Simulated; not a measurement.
**1,5-naphthalene with amine ends, between Au (111) faces with adatoms**

Aim: how well does this molecule conduct, and through which levels?

Main program and level: unnamed code; DFT PBE, plane waves, PAW; relaxation of a junction, electrodes held but for their tips, in the first sound run; inputs show where later runs differ.

### 1. The starting structure

The cell holds 96 atoms: 74 Au, 2 N, 10 C and 10 H. Cell: a = 8.825 Å, b = 8.825 Å, c = 30.843 Å, α = 90.0°, β = 90.0°, γ = 60.0°. Electrodes: Au (111) 3x3 face with an adatom; the apex atoms were set 9.563 Å apart; the free molecule is Nc1cccc2c(N)cccc12. Regions: lower lead, 37 atoms (37 Au); bridge, 22 atoms (2 N, 10 C and 10 H); upper lead, 37 atoms (37 Au). The structure is stacked along c, and the current runs across the ab planes.

### 2. Relaxing the junction

The bridge and the electrodes' tips relax, while 72 atoms stay at the lead's spacing, so that the ends still repeat as a lead.

Input file input.yaml:

```yaml
crystal:
  lattice:
    - [8.8246926292, 0.0, 0.0]
    - [4.4123463146, 7.6424079975, 0.0]
    - [0.0, 0.0, 30.8425590718]
  atoms:
    - { symbol: Au, position: [0.722222222, 0.722222222, 0.0] }
    - { symbol: Au, position: [0.722222222, 0.055555556, 0.0] }
    - { symbol: Au, position: [0.722222222, 0.388888889, 0.0] }
    - { symbol: Au, position: [0.055555556, 0.722222222, 0.0] }
    - { symbol: Au, position: [0.055555556, 0.055555556, 0.0] }
    - { symbol: Au, position: [0.055555556, 0.388888889, 0.0] }
    - { symbol: Au, position: [0.388888889, 0.722222222, 0.0] }
    - { symbol: Au, position: [0.388888889, 0.055555556, 0.0] }
    - { symbol: Au, position: [0.388888889, 0.388888889, 0.0] }
    - { symbol: Au, position: [0.833333333, 0.833333333, 0.077872174] }
    - { symbol: Au, position: [0.833333333, 0.166666667, 0.077872174] }
    - { symbol: Au, position: [0.833333333, 0.5, 0.077872174] }
    - { symbol: Au, position: [0.166666667, 0.833333333, 0.077872174] }
    - { symbol: Au, position: [0.166666667, 0.166666667, 0.077872174] }
    - { symbol: Au, position: [0.166666667, 0.5, 0.077872174] }
    - { symbol: Au, position: [0.5, 0.833333333, 0.077872174] }
    - { symbol: Au, position: [0.5, 0.166666667, 0.077872174] }
    - { symbol: Au, position: [0.5, 0.5, 0.077872174] }
    - { symbol: Au, position: [0.944444444, 0.944444444, 0.155744348] }
    - { symbol: Au, position: [0.944444444, 0.277777778, 0.155744348] }
    - { symbol: Au, position: [0.944444444, 0.611111111, 0.155744348] }
    - { symbol: Au, position: [0.277777778, 0.944444444, 0.155744348] }
    - { symbol: Au, position: [0.277777778, 0.277777778, 0.155744348] }
    - { symbol: Au, position: [0.277777778, 0.611111111, 0.155744348] }
    - { symbol: Au, position: [0.611111111, 0.944444444, 0.155744348] }
    - { symbol: Au, position: [0.611111111, 0.277777778, 0.155744348] }
    - { symbol: Au, position: [0.611111111, 0.611111111, 0.155744348] }
    - { symbol: Au, position: [0.055555556, 0.055555556, 0.233616521] }
    - { symbol: Au, position: [0.055555556, 0.388888889, 0.233616521] }
    - { symbol: Au, position: [0.055555556, 0.722222222, 0.233616521] }
[... 7 lines left out ...]
    - { symbol: "N", position: [0.349595195, 0.594515946, 0.367173942] }
    - { symbol: C, position: [0.472395251, 0.548156182, 0.401315191] }
    - { symbol: C, position: [0.619011554, 0.564805478, 0.392685025] }
    - { symbol: C, position: [0.740261135, 0.535005504, 0.424935588] }
    - { symbol: C, position: [0.712385432, 0.494616498, 0.466778063] }
    - { symbol: C, position: [0.561433482, 0.485794102, 0.4777907] }
    - { symbol: C, position: [0.438565908, 0.514205786, 0.444337071] }
    - { symbol: C, position: [0.287613694, 0.505383923, 0.455349721] }
    - { symbol: C, position: [0.259737571, 0.464995734, 0.497192204] }
    - { symbol: C, position: [0.380987391, 0.435195216, 0.529442746] }
    - { symbol: C, position: [0.527604043, 0.451843766, 0.52081257] }
    - { symbol: "N", position: [0.650404227, 0.4054837, 0.554953814] }
    - { symbol: H, position: [0.275564244, 0.536675625, 0.369959675] }
    - { symbol: H, position: [0.270491982, 0.726899976, 0.366328456] }
    - { symbol: H, position: [0.640092485, 0.597948682, 0.360133892] }
    - { symbol: H, position: [0.855923688, 0.544018724, 0.417609655] }
    - { symbol: H, position: [0.810840555, 0.472118573, 0.490978285] }
    - { symbol: H, position: [0.189158444, 0.527882102, 0.431149504] }
    - { symbol: H, position: [0.144074496, 0.455983564, 0.504518157] }
    - { symbol: H, position: [0.359906171, 0.402052521, 0.561993883] }
    - { symbol: H, position: [0.724435415, 0.463323787, 0.552168038] }
    - { symbol: H, position: [0.729507014, 0.273099527, 0.555799335] }
[... 29 lines left out ...]
    - { symbol: Au, position: [0.611111111, 0.944444444, 0.922127826] }
    - { symbol: Au, position: [0.611111111, 0.277777778, 0.922127826] }
    - { symbol: Au, position: [0.944444444, 0.611111111, 0.922127826] }
    - { symbol: Au, position: [0.944444444, 0.944444444, 0.922127826] }
    - { symbol: Au, position: [0.944444444, 0.277777778, 0.922127826] }
    - { symbol: Au, position: [0.277777778, 0.611111111, 0.922127826] }
    - { symbol: Au, position: [0.277777778, 0.944444444, 0.922127826] }
    - { symbol: Au, position: [0.277777778, 0.277777778, 0.922127826] }
kpoints:
  mp_grid: { grid: [2, 2, 1] }
scf:
  occupations: { method: fermi_dirac, width: 0.1 }
hamiltonian:
  xc: pbe
relax:
  constraints:
    - { sites: [0, 1, 2, 3, 4, 5, 6, 7, 8, 9, 10, 11, 12, 13, 14, 15, 16, 17, 18, 19, 20, 21, 22, 23, 24, 25, 26, 27, 28, 29, 30, 31, 32, 33, 34, 35, 60, 61, 62, 63, 64, 65, 66, 67, 68, 69, 70, 71, 72, 73, 74, 75, 76, 77, 78, 79, 80, 81, 82, 83, 84, 85, 86, 87, 88, 89, 90, 91, 92, 93, 94, 95] }
  f_tol: 0.05
  max_steps: 35
```

The run is started by

```bash
dft run input.yaml --threads 16 --pin off --max-ram 61440MiB --backend cuda --events-out ev --progress --plain --runs-dir out --max-vram 78GiB
```

Numbers of over 12 decimals in the logs are rounded to 6 here.

What it wrote:

```text
Warning: the atoms were moved onto the symmetric positions of the space group found under crystal.symmetry.tolerance 1.0e-5 (fractional; no operation is sought that the atoms, as they stand in a round, miss by more than twice it, and no atom is moved by as much as it), and the run uses the moved positions. Before a round's move an operation carried an atom to 1.73e-5 Å from where it should land, the largest such dist [...]
[...]
SCF 1 converged in 8 iterations: F = -976478.115609 eV  dr2 = 1.21e-5
[...]
relax step   2: F+E_penalty+E_count = -976478.42704873 eV  Δ(F+E_penalty+E_count) = -3.114e-1 eV  max|allowed force component| = 8.819e-1 eV/Å  Δτ_max = 0.1911 Å  (6 SCF iters, dr2 threshold 1.00e-4 eV, accepted)
[...]
SCF 4 converged in 7 iterations: F = -976478.576665 eV  dr2 = 2.93e-6
[...]
relax step   5: F+E_penalty+E_count = -976478.62755797 eV  Δ(F+E_penalty+E_count) = -5.089e-2 eV  max|allowed force component| = 1.842e-1 eV/Å  Δτ_max = 0.1813 Å  (7 SCF iters, dr2 threshold 4.09e-6 eV, accepted)
[...]
SCF 7 converged in 7 iterations: F = -976478.707732 eV  dr2 = 1.76e-6
[...]
relax step   8: F+E_penalty+E_count = -976478.74818586 eV  Δ(F+E_penalty+E_count) = -4.045e-2 eV  max|allowed force component| = 2.413e-1 eV/Å  Δτ_max = 0.1909 Å  (7 SCF iters, dr2 threshold 1.53e-5 eV, accepted)
[...]
relax step  11: F+E_penalty+E_count = -976478.81410767 eV  Δ(F+E_penalty+E_count) = -2.041e-2 eV  max|allowed force component| = 3.102e-1 eV/Å  Δτ_max = 0.1462 Å  (7 SCF iters, dr2 threshold 1.00e-4 eV, accepted)
[...]
SCF 13 converged in 7 iterations: F = -976478.845080 eV  dr2 = 1.06e-6
[...]
relax step  14: F+E_penalty+E_count = -976478.85013178 eV  Δ(F+E_penalty+E_count) = -5.051e-3 eV  max|allowed force component| = 7.598e-2 eV/Å  Δτ_max = 0.1249 Å  (6 SCF iters, dr2 threshold 8.22e-6 eV, accepted)
[...]
SCF converged after 7 iterations
[...]
- { symbol: N, position: [0.387225, 0.656546, 0.368541] }
    - { symbol: C, position: [0.474635, 0.623011, 0.409255] }
    - { symbol: C, position: [0.579869, 0.694712, 0.417702] }
    - { symbol: C, position: [0.666198, 0.665517, 0.457770] }
    - { symbol: C, position: [0.648319, 0.564477, 0.489290] }
    - { symbol: C, position: [0.544722, 0.485618, 0.481497] }
    - { symbol: C, position: [0.455278, 0.514382, 0.440631] }
    - { symbol: C, position: [0.351681, 0.435523, 0.432838] }
    - { symbol: C, position: [0.333802, 0.334483, 0.464358] }
    - { symbol: C, position: [0.420131, 0.305288, 0.504426] }
    - { symbol: C, position: [0.525365, 0.376989, 0.512873] }
    - { symbol: N, position: [0.612775, 0.343454, 0.553587] }
    - { symbol: H, position: [0.270470, 0.659299, 0.370475] }
    - { symbol: H, position: [0.364773, 0.772555, 0.355640] }
    - { symbol: H, position: [0.594841, 0.775316, 0.393136] }
    - { symbol: H, position: [0.746019, 0.725625, 0.464055] }
    - { symbol: H, position: [0.712162, 0.549515, 0.520516] }
    - { symbol: H, position: [0.287838, 0.450485, 0.401611] }
    - { symbol: H, position: [0.253981, 0.274375, 0.458072] }
    - { symbol: H, position: [0.405159, 0.224684, 0.528992] }
    - { symbol: H, position: [0.729530, 0.340701, 0.551653] }
    - { symbol: H, position: [0.635227, 0.227445, 0.566488] }
    - { symbol: Au, position: [0.493037, 0.503615, 0.618164] }
    - { symbol: Au, position: [0.277778, 0.277778, 0.688511] }
    - { symbol: Au, position: [0.277777778, 0.611111, 0.688511] }
    - { symbol: Au, position: [0.277778, 0.944444, 0.688511] }
    - { symbol: Au, position: [0.611111111, 0.277778, 0.688511] }
    - { symbol: Au, position: [0.611111111, 0.611111, 0.688511] }
    - { symbol: Au, position: [0.611111111, 0.944444, 0.688511] }
    - { symbol: Au, position: [0.944444, 0.277778, 0.688511] }
    - { symbol: Au, position: [0.944444, 0.611111, 0.688511] }
    - { symbol: Au, position: [0.944444, 0.944444, 0.688511] }
    - { symbol: Au, position: [0.388889, 0.388888889, 0.766383] }
    - { symbol: Au, position: [0.388889, 0.722222, 0.766383] }
    - { symbol: Au, position: [0.388888889, 0.055556, 0.766383] }
    - { symbol: Au, position: [0.722222, 0.388888889, 0.766383] }
    - { symbol: Au, position: [0.722222, 0.722222, 0.766383] }
    - { symbol: Au, position: [0.722222, 0.055556, 0.766383] }
    - { symbol: Au, position: [0.055556, 0.388888889, 0.766383] }
    - { symbol: Au, position: [0.055556, 0.722222, 0.766383] }
    - { symbol: Au, position: [0.055556, 0.055556, 0.766383] }
    - { symbol: Au, position: [0.5, 0.5, 0.844256] }
    - { symbol: Au, position: [0.500000, 0.833333, 0.844256] }
    - { symbol: Au, position: [0.500000, 0.166666667, 0.844256] }
    - { symbol: Au, position: [0.833333, 0.5, 0.844256] }
    - { symbol: Au, position: [0.833333, 0.833333, 0.844256] }
    - { symbol: Au, position: [0.833333, 0.166666667, 0.844256] }
    - { symbol: Au, position: [0.166666667, 0.5, 0.844256] }
    - { symbol: Au, position: [0.166666667, 0.833333, 0.844256] }
    - { symbol: Au, position: [0.166666667, 0.166666667, 0.844256] }
    - { symbol: Au, position: [0.611111111, 0.611111, 0.922128] }
    - { symbol: Au, position: [0.611111111, 0.944444, 0.922128] }
    - { symbol: Au, position: [0.611111111, 0.277778, 0.922128] }
    - { symbol: Au, position: [0.944444, 0.611111, 0.922128] }
    - { symbol: Au, position: [0.944444, 0.944444, 0.922128] }
    - { symbol: Au, position: [0.944444, 0.277778, 0.922128] }
    - { symbol: Au, position: [0.277777778, 0.611111, 0.922128] }
    - { symbol: Au, position: [0.277778, 0.944444, 0.922128] }
    - { symbol: Au, position: [0.277778, 0.277778, 0.922128] }
```

Run time: 37 s. Hardware: 1 × NVIDIA GB200 with 16 threads of Arm Neoverse V2, shared host; peak memory 1.9 GiB; 1.8 min of CPU time.

Step by step:

```tsv
step	energy less that of the first step (eV)	largest force component (eV/Å)
1	0.0000	1.4365
2	-0.3114	0.8819
3	-0.4325	0.2831
4	-0.4611	0.1991
5	-0.5119	0.1842
6	-0.5481	0.1317
7	-0.5921	0.1731
8	-0.6326	0.2413
9	-0.6614	0.3298
10	-0.6781	0.3618
11	-0.6985	0.3102
12	-0.7155	0.1957
13	-0.7295	0.1437
14	-0.7345	0.0760
15	-0.7356	0.0347
```

The atoms that moved most (Å):

```tsv
atom	dx	dy	dz	length
H56	0.169	-1.388	-1.433	2.002
H53	-0.169	1.388	1.433	2.002
H57	-0.383	-1.356	-1.018	1.738
H52	0.383	1.356	1.018	1.738
C46	0.078	-0.997	-1.013	1.424
C41	-0.078	0.997	1.013	1.424
C47	-0.228	-0.993	-0.772	1.278
C40	0.228	0.993	0.772	1.278
```

This step gave:

```
energy at zero smearing : -976478.2488 eV
```

The largest force component on a free atom ends at 0.035 eV/Å, under the limit of 0.05. The apex atoms end 9.69 Å apart, and their nearest bridge atoms lie at 2.36 Å (Au–N) and 2.36 Å (Au–N).

[end of part 1 of 3]

[Logs are printed without paths, hosts, clocks, repeated set-up lines and the standing remarks that a program may print on its own settings, such as how far it seeks lower states.]

[Hosts, paths, dates, database ids (printed as entryN), source tags and the programs' standing remarks are cut or masked in the printed files.]
